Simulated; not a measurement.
# In2O (model cell, started as cuprite): phonons and vibrational spectra

Aim: the phonons of In2O (model cell, started as cuprite) at a cell relaxed beforehand at this level. After the zone centre comes a 2×2×2 q mesh on a 8×8×8 k mesh.

Main program and level: unnamed code; DFT PBEsol, scalar-relativistic, plane waves, PAW.

The structure was built from a prototype and need not be the compound's stable phase.

### 1. The structure

It takes space group Pn-3m (No. 224, cubic). Conventional cell: a = 5.024 Å, b = 5.024 Å, c = 5.024 Å, α = 90.00°, β = 90.00°, γ = 90.00°. Nearest to O lie 4 In at 2.18 Å. In has 2 O at 2.18 Å nearest. Farther neighbours and most contacts between anions are not listed.

### 2. Zone-centre response

The cell comes from relaxations at this level that are not shown. The zone centre comes first: it holds the modes that light can see, as far as symmetry allows. No field response is asked, since the mesh shows no gap.

input.yaml

```yaml
crystal:
  lattice:
    - [5.0239327562, 0.0, 0.0]
    - [0.0, 5.0239327562, 0.0]
    - [0.0, 0.0, 5.0239327562]
  atoms:
    - { symbol: O, position: [0.0, 0.0, 0.0] }
    - { symbol: O, position: [0.5, 0.5, 0.5] }
    - { symbol: In, position: [0.25, 0.25, 0.25] }
    - { symbol: In, position: [0.75, 0.75, 0.25] }
    - { symbol: In, position: [0.75, 0.25, 0.75] }
    - { symbol: In, position: [0.25, 0.75, 0.75] }
kpoints:
  mp_grid: { grid: [8, 8, 8] }
hamiltonian:
  xc: pbesol
scf:
  occupations: { method: methfessel_paxton, width: 0.2 }
output:
  eigenvalues: true
phonons:
  method: dfpt
```

Launch:

```bash
$ dft run input.yaml --threads 8 --pin off --max-ram 14336MiB --backend cpu --events-out ev --progress --plain --runs-dir out
```

Numbers of over 12 decimals in the logs are rounded to 6 here.

What it wrote:

```text
Engine: dft, x86_64-unknown-linux-gnu
Pseudopotentials: kind: paw
Pseudopotential: O, paw, valence charge 6, recommended cutoff 420 eV (normal), O.paw
Pseudopotential: In, paw, valence charge 13, recommended cutoff 420 eV (normal), In.paw
Functional definition: PBEsol
  exchange = pbesol_x
  correlation = pbesol_c
Crystal: 6 atoms, lattice volume = 126.804 Å³
Basis set: ecut = 420 eV, 2517 PW (Γ), exchange–correlation on 72×72×72 points (8 copies of the dense FFT grid, shifted against one another)
Bands: 39, of which v1, the nominal top of the filled ones, is band 32 counted from 1 (31 counted from 0)
Symmetry: 48 space group operations
k-points: 150 of 512 (irreducible under 2 space group operations, time reversal used)
Non-local potential: O, projectors of the file, l = 0: 2, l = 1: 2, l = 2: 1
Non-local potential: In, projectors of the file, l = 0: 2, l = 1: 2, l = 2: 2, l = 3: 2
PAW form: soft (Blöchl's): semilocal exchange-correlation on the pseudo side does not see the compensation charge
PAW frozen core: O, regenerated for the run's functional, and the local potential with it (the file was generated under x = pbe(κ = 0.804, μ = 0.219515), c = pbe(β = 0.066725))
PAW frozen core: In, regenerated for the run's functional, and the local potential with it (the file was generated under x = pbe(κ = 0.804, μ = 0.219515), c = pbe(β = 0.066725))
PAW one-centre angular grid: O, 110 points (default); XC on 64 Gauss nodes
PAW one-centre angular grid: In, 590 points (default); XC on 64 Gauss nodes
Initial density: superposition of atomic densities (neutral atoms: chi_scale 0, normalization atom), corrected by the library's trained network
Initial wavefunctions: pseudopotential atomic-orbital guess
Functional: x = pbesol(κ = 0.804, μ = 0.123457), c = pbesol(β = 0.046)
SCF iter   1: F=—  HF=-23220.107167 eV  |F-HF|=—  |Δ(HF+E_count)|=         —  Δρ=1.05e-2  dr2=1.05e-1  ethr=1.77e-3  ⟨swp⟩=7.0  Hψ=24318  notcnv=0
preconditioner: auto → Kerker (q_TF=auto, 2.434 Å⁻¹)  [metal: Δε(μ)=0.031 eV  Ē_g=14.279 eV  σ=0.200 eV  W_gap=0.13  n_scr=26 (ndim 8)  ℏωp=26.4 eV  f_vac=0.000  D(μ)=2.59/eV (n_scr^D=18)]
SCF iter   2: F=—  HF=-23220.084529 eV  |F-HF|=—  |Δ(HF+E_count)|=   2.26e-2  S|Δr|=    0.00e0  Δρ=4.43e-3  dr2=1.99e-2  ethr=1.64e-4  ⟨swp⟩=2.0  Hψ=11790  notcnv=0
SCF iter   3: F=—  HF=-23220.081403 eV  |F-HF|=—  |Δ(HF+E_count)|=   3.13e-3  S|Δr|=    0.00e0  Δρ=1.16e-3  dr2=1.60e-3  ethr=3.11e-5  ⟨swp⟩=3.0  Hψ=10842  notcnv=0
SCF iter   4: F=—  HF=-23220.081310 eV  |F-HF|=—  |Δ(HF+E_count)|=   9.34e-5  S|Δr|=    0.00e0  Δρ=1.70e-4  dr2=4.02e-5  ethr=2.50e-6  ⟨swp⟩=1.2  Hψ=6542  notcnv=0
SCF iter   5: F=—  HF=-23220.081314 eV  |F-HF|=—  |Δ(HF+E_count)|=   4.69e-6  S|Δr|=    0.00e0  Δρ=3.82e-5  dr2=1.68e-6  ethr=6.28e-8  ⟨swp⟩=2.2  Hψ=10467  notcnv=0
SCF iter   6: F=—  HF=-23220.081315 eV  |F-HF|=—  |Δ(HF+E_count)|=   9.75e-7  S|Δr|=    0.00e0  Δρ=9.74e-6  dr2=1.74e-7  ethr=2.62e-9  ⟨swp⟩=2.4  Hψ=10310  notcnv=0
SCF iter   7: F=—  HF=-23220.081315 eV  |F-HF|=—  |Δ(HF+E_count)|=   3.91e-8  S|Δr|=    0.00e0  Δρ=2.76e-6  dr2=1.18e-8  ethr=2.72e-10  ⟨swp⟩=2.4  Hψ=8774  notcnv=0
SCF iter   8: F=—  HF=-23220.081315 eV  |F-HF|=—  |Δ(HF+E_count)|=   1.16e-9  S|Δr|=    0.00e0  Δρ=7.51e-7  dr2=9.18e-10  ethr=1.84e-11  ⟨swp⟩=2.4  Hψ=10289  notcnv=0
SCF iter   9: F=—  HF=-23220.081315 eV  |F-HF|=—  |Δ(HF+E_count)|=  1.38e-10  S|Δr|=    0.00e0  Δρ=1.35e-7  dr2=3.06e-11  ethr=1.44e-12  ⟨swp⟩=2.0  Hψ=10076  notcnv=0
SCF iter  10: F=-23220.081315 eV  HF=-23220.081315 eV  |F-HF|=3.64e-12  |Δ(HF+E_count)|=  3.64e-12  S|Δr|=    0.00e0  Δρ=3.52e-8  dr2=2.79e-12  ethr=1.00e-12  ⟨swp⟩=9.8  Hψ=26336  notcnv=0
SCF 1 converged in 10 iterations: F = -23220.081315 eV  dr2 = 2.79e-12
  greatest PAW one-centre occupation: 0.986 electrons in one spin orbital (limit 2), on the In atom at site 3 (counted from 0), in its partial waves of l = 2
DFPT response loops at Γ: preconditioner auto → Kerker (q_TF=auto, 2.434 Å⁻¹) (partly filled bands, converged f_vac=0.000); β = 1.00, the filter's whole step (`scf.mixing.beta` (0.50) is not read by the response loops under this deck's `scf.mixing.preconditioner`; to damp them name `kerker` or `kerker_dos`, under which they read `scf.mixing.beta`, and type it under 1.00, their step now; both keys bind the ground state too); Broyden in place of MSR1
SCF converged after 10 iterations
Stability not checked: this state was not tested for a lower state beside it, because cold or Methfessel-Paxton smearing, or corrected tetrahedra, fill the levels in a way that the test cannot read (fill_not_monotonic; see scf.lower_state_search)
Free energy (F): -23220.081315 eV
Harris-Foulkes:  -23220.081315 eV  (|F-HF|=3.64e-12)
Internal energy: -23220.089060 eV  (E = F + TS)
E sigma→0 (E₀):  -23220.083252 eV
Entropy (-TS):   0.007744 eV (1.291 meV/atom)
Fermi energy:    8.846321 eV
Step filling:    the computed levels leave a gap of 0.0000 eV = 0.0 smearing widths at the electron count; against every level under it full and every level over it empty, smearing changes F+E_penalty+E_count by -0.736 meV and its σ→0 estimate by -2.672 meV
--- Per-component energies (eV) ---
  E_band       = -163.598250
  E_kinetic    = 1318.491186
  E_local      = -5409.655601  (includes V_loc(G=0)·N_el)
  E_nonlocal   = 1574.548197
  E_hartree    = 2109.865781
  E_xc         = -995.265216
  E_vxc        = -580.900799  (∫ρ·V_xc dr)
  E_paw        = -16643.297020  (= ΣΔE_a)
  E_vpaw       = -1285.817587  (= ΣTr[D̂ρ^β])
  E_aug_tail   = 0.004834  (compensation charges beyond the density's cutoff)
  E_ewald      = -5175.795405
  E_core_change = 1.014186  (= ΣΔE_core)
  E_smearing   = 0.007744  (= −TS)
  E_closure    = -0.000000  (closes the sum)
  Σ components = -23220.081315   (vs F -23220.081315, Δ=0.00e0)
--- Band table (eV; the first three rows and the last of 150) ---
  k-point 0: bands = [... 28 lower, 3.9810, 7.0398, 7.0398, 10.2000, 10.2000, 10.2000, 12.3530, 12.3530, ... 3 higher]
  k-point 1: bands = [... 28 lower, 4.2981, 7.1549, 7.2714, 10.0001, 10.1113, 10.1113, 11.7973, 12.2075, ... 3 higher]
  k-point 2: bands = [... 28 lower, 4.9540, 7.4958, 7.5365, 9.9080, 9.9080, 9.9297, 10.7599, 11.9247, ... 3 higher]
  k-point 149: bands = [... 28 lower, 8.0979, 8.1364, 8.1364, 8.1364, 8.5423, 8.5423, 8.5423, 10.9316, ... 3 higher]
--- Phonons (Γ-DFPT): 2 representative perturbations + reference, on 150 of 512 k-points (Σ response iterations 8) ---
  k mesh reduced under 2 symmetry operations, with k and −k counted as one. Each operation leaves every solved perturbation unchanged. A smaller set is not used because it would not reduce the number of displacements times k-points to solve
  ASR residual: 1.002e-5 → 0.000e0 eV/Å²; symmetrization residual: 2.550e-6 eV/Å²
  ASR residual per site (eV/Å²): 6.84e-6 6.84e-6 1.00e-5 1.00e-5 1.00e-5 1.00e-5
  Γ frequencies (cm⁻¹): -86.65 -86.65 -86.65 -80.65 -80.65 -80.65 -79.78 -79.78 0.00 0.00 0.00 179.08 179.08 179.08 215.06 314.06 314.06 314.06
  non-analytic LO–TO correction: not included (Born effective charges unavailable; polar crystals: no LO–TO splitting at Γ)
```

Wall time 28 s (8 threads of Intel Xeon Platinum 8488C (Sapphire Rapids), shared host); peak memory 2.8 GiB; 3.2 min of CPU time.

This step gave:

```
volume per atom                                         : 21.13 Å³
gap on the k-mesh                                       : 0 eV
sum-rule residual before enforcement                    : 1.00e-5 eV/Å²
point group                                             : m-3m
highest optical mode at the zone centre (no LO-TO term) : 314.1 cm⁻¹
lowest optical zone-centre mode                         : -86.65 cm⁻¹
```

Patterns of degenerate modes are one choice out of their space. Modes at Γ, with each element's share of the kinetic energy (negative means imaginary):

| mode | frequency (cm⁻¹) | symmetry | O % | In % |
| --- | --- | --- | --- | --- |
| 1 | -86.7 | T2u | 0 | 100 |
| 2 | -86.7 | T2u | 0 | 100 |
| 3 | -86.7 | T2u | 0 | 100 |
| 4 | -80.7 | T1u | 22 | 78 |
| 5 | -80.7 | T1u | 22 | 78 |
| 6 | -80.7 | T1u | 22 | 78 |
| 7 | -79.8 | Eu | 0 | 100 |
| 8 | -79.8 | Eu | 0 | 100 |
| 9 | 0.0 | acoustic | 7 | 93 |
| 10 | 0.0 | acoustic | 7 | 93 |
| 11 | 0.0 | acoustic | 7 | 93 |
| 12 | 179.1 | T2g | 100 | 0 |
| 13 | 179.1 | T2g | 100 | 0 |
| 14 | 179.1 | T2g | 100 | 0 |
| 15 | 215.1 | A2u | 0 | 100 |
| 16 | 314.1 | T1u | 71 | 29 |
| 17 | 314.1 | T1u | 71 | 29 |
| 18 | 314.1 | T1u | 71 | 29 |

Displacements in mode 3 (-86.7 cm⁻¹), the largest set to 1:
```
O1   0.00  0.00  0.00
O2   0.00  0.00  0.00
In3 -0.43  0.50 -0.07
In4 -0.50  0.57  0.07
In5  0.50 -0.50 -1.00
In6  0.43 -0.57  1.00
```

Displacements in mode 18 (314.1 cm⁻¹), the largest set to 1:
```
O1   0.00 -0.07  1.00
O2   0.00 -0.07  1.00
In3 -0.10 -0.10 -0.06
In4  0.12  0.11 -0.08
In5 -0.12  0.11 -0.08
In6  0.10 -0.10 -0.06
```

Before it was imposed, the acoustic sum rule was missed by 1.0e-5 eV/Å². Small misses are needed for a sound result but don't prove that mesh and cutoff are converged. The lowest optical mode is imaginary, 86.7i cm⁻¹, so the energy falls along it.

(Part 1 of 2 ends here.)

[Logs are printed without paths, hosts, clocks, repeated set-up lines and the standing remarks that a program may print on its own settings, such as how far it seeks lower states.]

[Hosts, paths, dates, database ids (printed as entryN), source tags and the programs' standing remarks are cut or masked in the printed files.]
